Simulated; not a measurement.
## W2NOS MXene bilayer (AA) in a perpendicular field

Wanted: the out-of-plane response of the W2NOS MXene bilayer (AA). A positive field points along +c.

Calculated with an electronic-structure code; plane-wave DFT, PBE-D3(BJ), built-in PAW.

This is a report of a sequence of runs, with most program output left out.

### Step 1. Starting point

The cell holds 10 atoms: 2 S, 4 W, 2 N and 2 O. Cell: a = 3.054 Å, b = 3.054 Å, c = 58.384 Å, α = 90.0°, β = 90.0°, γ = 120.0°. Regions: layer 1: W2NOS MXene, 5 atoms (1 S, 2 W, 1 N and 1 O); layer 2: W2NOS MXene, 5 atoms (1 S, 2 W, 1 N and 1 O). Vacuum lies along c.

Coordinates:

```cif
data_structure
_symmetry_space_group_name_H-M 'P 1'
_symmetry_Int_Tables_number 1
_cell_length_a 3.0539
_cell_length_b 3.0539
_cell_length_c 58.3842
_cell_angle_alpha 90.000
_cell_angle_beta 90.000
_cell_angle_gamma 120.000
_cell_volume 471.56
loop_
_atom_site_label
_atom_site_type_symbol
_atom_site_fract_x
_atom_site_fract_y
_atom_site_fract_z
_atom_site_occupancy
S1 S 0.33333 0.66667 0.38281 1
W2 W 0.66667 0.33333 0.41336 1
N3 N 0.00000 0.00000 0.43400 1
W4 W 0.33333 0.66667 0.45464 1
O5 O 0.66667 0.33333 0.47474 1
S6 S 0.33333 0.66667 0.52526 1
W7 W 0.66667 0.33333 0.55581 1
N8 N 0.00000 0.00000 0.57645 1
W9 W 0.33333 0.66667 0.59709 1
O10 O 0.66667 0.33333 0.61719 1
```

### Step 2. Relaxation

The starting cell is a guess, so the in-plane lattice and the atoms are relaxed first, with the slab cut off from its images along the normal.

Contents of input.yaml:

```yaml
crystal:
  lattice:
    - [3.053908, 0.0, 0.0]
    - [-1.526954, 2.6447619088, 0.0]
    - [0.0, 0.0, 58.3842227452]
  atoms:
    - { symbol: S, position: [0.3333333333, 0.6666666667, 0.3828088985] }
    - { symbol: W, position: [0.6666666667, 0.3333333333, 0.4133584893], spin: 1.0 }
    - { symbol: "N", position: [0.0, 0.0, 0.4339974681] }
    - { symbol: W, position: [0.3333333333, 0.6666666667, 0.4546364469], spin: 1.0 }
    - { symbol: O, position: [0.6666666667, 0.3333333333, 0.4747363255] }
    - { symbol: S, position: [0.3333333333, 0.6666666667, 0.5252636745] }
    - { symbol: W, position: [0.6666666667, 0.3333333333, 0.5558132653], spin: 1.0 }
    - { symbol: "N", position: [0.0, 0.0, 0.5764522441] }
    - { symbol: W, position: [0.3333333333, 0.6666666667, 0.5970912229], spin: 1.0 }
    - { symbol: O, position: [0.6666666667, 0.3333333333, 0.6171911015] }
  periodic: [true, true, false]
magnetization:
  spin_polarized: true
kpoints:
  mp_grid: { grid: [12, 12, 1] }
hamiltonian:
  xc: pbe
  dispersion: d3bj
scf:
  occupations: { method: fermi_dirac, width: 0.05 }
  convergence: { dr2_threshold: 1.0e-09 }
relax:
  f_tol: 0.004
  max_steps: 90
  cell: {}
output:
  write_potential: true
  write_density: true
  volumetric_format: npy
```

Run with:

```
$ dft run input.yaml --threads 4 --pin off --max-ram 12288MiB --backend cpu --events-out ev --progress --plain --runs-dir out
```

The job ended after 7.7 min (4 threads of Arm Neoverse V1, shared host; peak memory 1.4 GiB).

Relaxation path:

```
step  energy less that of the first step (eV)  largest force component (eV/Å)  volume (Å³)
   1                                   0.0000                          3.0710       471.56
   2                                  -0.5460                          1.0283       468.57
   3                                  -0.8832                          0.4201       457.07
   4                                  -1.0562                          0.5361       431.89
   5                                  -1.1353                          0.2828       432.26
   6                                  -1.1349                          0.2102       432.26
   7                                  -1.1427                          0.0271       431.77
   8                                  -1.1427                          0.0017       431.95
  9*                                  -1.1266                          0.0028       431.95
  10                                  -1.1272                          0.0014       431.30
 11*                                  -1.1268                          0.0014       431.30
```

Relaxation steps marked * repeat the geometry before them on a plane-wave basis chosen anew for their cell, so energy and pressure can jump there. Relaxation step 6 was tried and not accepted.

The run keeps the 6 symmetry operations that it works with, so distortions that break them were not tested.

```
cell as run  before  after  change
      a (Å)   3.054  2.921  -4.4 %
      b (Å)   3.054  2.921  -4.4 %
```

The atoms that moved most (Å, along periodic axes as changes of fractional coordinates times the final cell, across vacuum about the mean position):

```
atom     dx     dy      dz  length
  W2  0.000  0.000  -0.387   0.387
 O10  0.000  0.000   0.314   0.314
  W9  0.000  0.000   0.289   0.289
  S1  0.000  0.000  -0.278   0.278
  W7  0.000  0.000  -0.180   0.180
  N8  0.000  0.000   0.155   0.155
  O5  0.000  0.000   0.121   0.121
  W4  0.000  0.000   0.085   0.085
```

Numbers from this step:

| Item | Value |
| --- | --- |
| energy at zero smearing | -45249.9119 eV |

The lattice constant a goes from 3.054 to 2.921 Å.

### Step 3. Single point, field 0, start network

A sawtooth potential applies the field, turning back in the middle of the vacuum. With the dipole correction the typed value is the field outside the slab. The induced dipole is small, so the SCF threshold is tight.

The cell differs from the one that the last finished run ended in (c 58.384 → 32.276 Å).

Contents of input.yaml:

```yaml
crystal:
  lattice:
    - [2.9206247241, 0.0, 0.0]
    - [-1.4603123621, 2.529335206, 0.0]
    - [0.0, 0.0, 32.2758152906]
  atoms:
    - { symbol: S, position: [0.3333333333, 0.6666666667, 0.278846558] }
    - { symbol: W, position: [0.6666666667, 0.3333333333, 0.330731423] }
    - { symbol: "N", position: [0.0, 0.0, 0.3784760756] }
    - { symbol: W, position: [0.3333333333, 0.6666666667, 0.4200183988] }
    - { symbol: O, position: [0.6666666667, 0.3333333333, 0.4574871574] }
    - { symbol: S, position: [0.3333333333, 0.6666666667, 0.5429840508] }
    - { symbol: W, position: [0.6666666667, 0.3333333333, 0.5948268684] }
    - { symbol: "N", position: [0.0, 0.0, 0.6425316887] }
    - { symbol: W, position: [0.3333333333, 0.6666666667, 0.6840309572] }
    - { symbol: O, position: [0.6666666667, 0.3333333333, 0.721153442] }
kpoints:
  mp_grid: { grid: [18, 18, 1] }
  band_path:
    path: [[0, 0, 0], [0.5, 0, 0], [0.33333333, 0.33333333, 0], [0, 0, 0]]
    npoints: 16
hamiltonian:
  xc: pbe
  dispersion: d3bj
scf:
  occupations: { method: fermi_dirac, width: 0.05 }
  convergence: { dr2_threshold: 1.0e-10 }
efield:
  axis: 3
  dipole_correction: true
  ramp_position: 0.97
  ramp_width: 0.06
  amplitude: 0
output:
  dos: { projected: true, e_range: [-6, 5] }
  bader: true
  write_potential: true
  write_density: true
  volumetric_format: npy
  elf: true
```

It took 49 s on 4 threads; peak memory 0.93 GiB; 3.2 min of CPU time.

This step gave:

```
energy at zero smearing        : -45249.8896 eV
work function, upper face      : 6.109 eV
work function, lower face      : 4.855 eV
dipole along the normal        : -0.05119 e·Å
step between the vacuum levels : 1.254 eV
```

Running mean over a fixed 2.5 Å (it still follows the layers) of the planar mean; the ramp of the sawtooth is left out. Electron's electrostatic potential energy less the Fermi level against z:

```
z (Å)  electron's electrostatic potential energy less the Fermi level (eV)
    4                                                                 4.85
    5                                                                 4.85
    6                                                                 4.82
    7                                                                 4.08
    8                                                                -1.13
    9                                                                -6.89
   10                                                                -13.8
   11                                                                -13.3
   12                                                                -12.0
   13                                                                -14.3
   14                                                                -13.4
   15                                                                -4.75
   16                                                               0.0189
   17                                                                -3.50
   18                                                                -11.1
   19                                                                -13.4
   20                                                                -13.2
   21                                                                -12.7
   22                                                                -14.7
   23                                                                -10.0
   24                                                                0.141
   25                                                                 5.51
   26                                                                 6.10
   27                                                                 6.11
   28                                                                 6.11
```

The density of states has structure finer than the step of the table below, so its rows give means over 0.2 eV, whole bins alone (the curve runs from -6 to 1.99 eV). Peaks (eV: height): -5.92: 14.3, -5.59: 10.4, -5.34: 14.7, -5.28: 11.2, -4.84: 10.5, -4.10: 10.8, -0.95: 10.1.

Table of density of states by energy, zero at the Fermi level; means over each step:

energy (eV), density of states (states/eV a cell) and a bar from the least value:
```
     -5.8        7.3 #########################
     -5.6        6.4 #####################
     -5.4        8.3 ##############################
     -5.2        6.1 ####################
     -5.0        6.8 #######################
     -4.8        8.4 ##############################
     -4.6        6.3 #####################
     -4.4        6.8 #######################
     -4.2        7.1 #########################
     -4.0        7.4 ##########################
     -3.8        3.3 #######
     -3.6        2.5 ####
     -3.4        2.4 ###
     -3.2        3.6 ########
     -3.0        3.1 ######
     -2.8        1.9 #
     -2.6        1.7 
     -2.4        2.3 ###
     -2.2        5.9 ###################
     -2.0        5.6 ##################
     -1.8        4.6 #############
     -1.6        3.8 #########
     -1.4        3.5 ########
     -1.2        3.1 ######
     -1.0        5.4 ################
     -0.8        5.6 ##################
     -0.6        3.0 ######
     -0.4        6.0 ###################
     -0.2        3.3 #######
      0.0        5.3 ################
      0.2        4.7 #############
      0.4        5.0 ###############
      0.6        5.0 ###############
      0.8        4.5 #############
      1.0        4.4 ############
      1.2        4.0 ##########
      1.4        4.0 ##########
      1.6        4.1 ###########
      1.8        4.1 ###########
```

Projected DOS per atom over height of the atomic layer and energy from the Fermi level. Layers: S W N W O S W N W O from below.

Ten even steps from '0' (0.02 states/eV) to '9' (1.80 states/eV), each cell a mean:
```
0405003050
0305003050
0304003050
0415004150
0415004150
0514005140
0315003151
1304014151
0304103041
0203112031
2411135111
6511054100
2200021000
2200032000
5200042000
3100031001
4230453305
3341623316
4321644218
3311622127
2223923238
3354533545
```
Columns: height of the atomic layer (Å) from 9 to 23.3 (not evenly spaced); rows upwards: energy from the Fermi level (eV) from -5.96 to 1.96.

Electronic bands along the path, in eV, zero at the Fermi level:

```
  point  band 41  band 42  band 43  band 44  band 45  band 46  band 47  band 48
      Γ    -1.72    -1.72    -0.59    -0.59    -0.58    -0.58     0.13     0.13
halfway    -2.16    -2.13    -1.05    -0.94    -0.25    -0.12     0.33     0.34
      M    -2.36    -2.30    -1.77    -1.66     2.22     2.30     2.49     2.51
halfway    -1.78    -1.68    -0.82    -0.78     1.21     1.23     1.69     1.72
      K    -0.46    -0.41    -0.03     0.01     0.76     0.79     0.84     0.90
halfway    -1.49    -1.41    -1.10    -1.01    -0.24    -0.20     0.08     0.11
      Γ    -1.72    -1.72    -0.59    -0.59    -0.58    -0.58     0.13     0.13
```

ELF in the ca plane at fractional y = 0.333, with atoms of W and O within 0.2 Å of it. It is the smooth field of the valence electrons, not physical close to the nuclei.

Ten even steps from '0' (0.00) to '9' (0.85), each cell a mean:
```
89730135663467522332224898741000000000000000
78961001233765741112237879962000000000000000
47971001123832751111248659973100000000000000
89960012333666731112237889962000000000000000
88620146764356423432223788631000000000000000
33100489886333236742342232100000000000000000
10001699987433347852353110000000000000000000
33200478886333236742332343200000000000000000
```
Columns run along c (16.0 Å, from fractional 0.45 to 0.95 of the cell), rows up along a (2.9 Å). Atoms in or near the plane, at fractional coordinates: O at (0.46, 0.67), W at (0.59, 0.67), O at (0.72, 0.67).

Electrostatic potential energy in the ca plane at fractional y = 0.333, with atoms of W and O within 0.2 Å of it. With pseudopotentials it is smooth inside the atoms' cores, unlike the true potential.

Ten even steps from '0' (-48 eV) to '9' (12 eV), each cell a mean:
```
67999999887421478888777768999999999999999999
12699999986100048888887214899999999999999999
01599999985000047898886102899999999999999999
23799999986200158888887325999999999999999999
78999998887533478887777778999999999999999999
89999988778877788886556899999999999999999999
89999987678888888876446899999999999999999999
89999998788776788887557899999999999999999999
```
Columns run along c (16.0 Å, from fractional 0.45 to 0.95 of the cell; values clipped at the 3rd and 97th percentile), rows up along a (2.9 Å). Atoms in or near the plane, at fractional coordinates: O at (0.46, 0.67), W at (0.59, 0.67), O at (0.72, 0.67).

Valence density in the ca plane at fractional y = 0.333, with atoms of W and O within 0.2 Å of it. It is the smooth field of the valence electrons, not physical close to the nuclei.

Values in e/Å³, 5 rows by 16 columns, each cell a mean:
```
0.0 0.0 0.0 0.0 0.0 0.3 0.9 3.2 0.5 0.3 0.5 1.9 0.2 0.1 0.4 2.2
0.0 0.0 0.0 0.0 0.0 0.1 1.7 4.9 0.9 0.2 0.7 5.5 0.6 0.1 0.3 3.7
0.0 0.0 0.0 0.0 0.0 0.3 0.9 3.2 0.5 0.3 0.5 1.9 0.2 0.1 0.4 2.2
0.0 0.0 0.0 0.0 0.1 0.5 0.5 0.5 0.4 0.6 0.8 0.3 0.1 0.3 0.6 0.5
0.0 0.0 0.0 0.0 0.1 0.5 0.5 0.5 0.4 0.6 0.8 0.3 0.1 0.3 0.6 0.5
```
Columns run along c (16.0 Å, from fractional 0.11 to 0.60 of the cell), rows up along a (2.9 Å). Atoms in or near the plane, at fractional coordinates: W at (0.33, 0.67), O at (0.46, 0.67), W at (0.59, 0.67).

The work function of the upper face is 6.11 eV.

### Step 4. Atoms held, field 0.03 V/Å

Changes to input.yaml since step 3:

```diff
@@ -32,6 +32,4 @@
   ramp_width: 0.06
-  amplitude: 0
+  amplitude: 0.03
 output:
-  dos: { projected: true, e_range: [-6, 5] }
-  bader: true
   write_potential: true
@@ -39,2 +37 @@
   volumetric_format: npy
-  elf: true
```

It took 31 s on 4 threads; peak memory 0.89 GiB.

The dipole is -0.0318 e·Å, 0.0194 e·Å from its value without field.

### Step 5. Single point, field -0.03 V/Å

Changes to input.yaml since step 4:

```diff
@@ -32,3 +32,3 @@
   ramp_width: 0.06
-  amplitude: 0.03
+  amplitude: -0.03
 output:
```

It took 31 s on 4 threads; peak memory 0.89 GiB; 2.1 min of CPU time.

The dipole is -0.0706 e·Å, -0.0194 e·Å from its value without field.

### Step 6. Single point, field 0.15 V/Å

Changes to input.yaml since step 5:

```diff
@@ -30,5 +30,5 @@
   dipole_correction: true
-  ramp_position: 0.97
-  ramp_width: 0.06
-  amplitude: -0.03
+  ramp_position: 0.9492
+  ramp_width: 0.0895
+  amplitude: 0.15
 output:
```

Elapsed: 32 s, on 4 threads; peak memory 0.89 GiB.

The dipole is 0.0459 e·Å, 0.0971 e·Å from its value without field.

### Step 7. Single point, field 0.25 V/Å

Changes to input.yaml since step 6:

```diff
@@ -32,3 +32,3 @@
   ramp_width: 0.0895
-  amplitude: 0.15
+  amplitude: 0.25
 output:
```

Run time: 32 s. Hardware: 4 threads; peak memory 0.89 GiB; 2.1 min of CPU time.

The dipole is 0.111 e·Å, 0.162 e·Å from its value without field.

### Step 8. Atoms held, field -0.25 V/Å

Changes to input.yaml since step 7:

```diff
@@ -32,4 +32,6 @@
   ramp_width: 0.0895
-  amplitude: 0.25
+  amplitude: -0.25
 output:
+  dos: { projected: true, e_range: [-6, 5] }
+  bader: true
   write_potential: true
@@ -37 +39,2 @@
   volumetric_format: npy
+  elf: true
```

Run time: 53 s. Hardware: 4 threads; peak memory 0.92 GiB.

The dipole is -0.213 e·Å, -0.162 e·Å from its value without field.

(Continued in part 2 of 2.)

[Logs are printed without paths, hosts, clocks, repeated set-up lines and the standing remarks that a program may print on its own settings, such as how far it seeks lower states.]

[Hosts, paths, dates, database ids (printed as entryN), source tags and the programs' standing remarks are cut or masked in the printed files.]

[Maps of the electrostatic potential energy from the program leave out the sawtooth potential of an applied field or a dipole correction, so their vacuum need not be flat; planar profiles and work functions include it.]

[The density of states shown here was stored with 400 of the rows of the run's finer table, so its peaks can read low, often by over a quarter, or be missed, and its means over a window can be off by a tenth or more.]
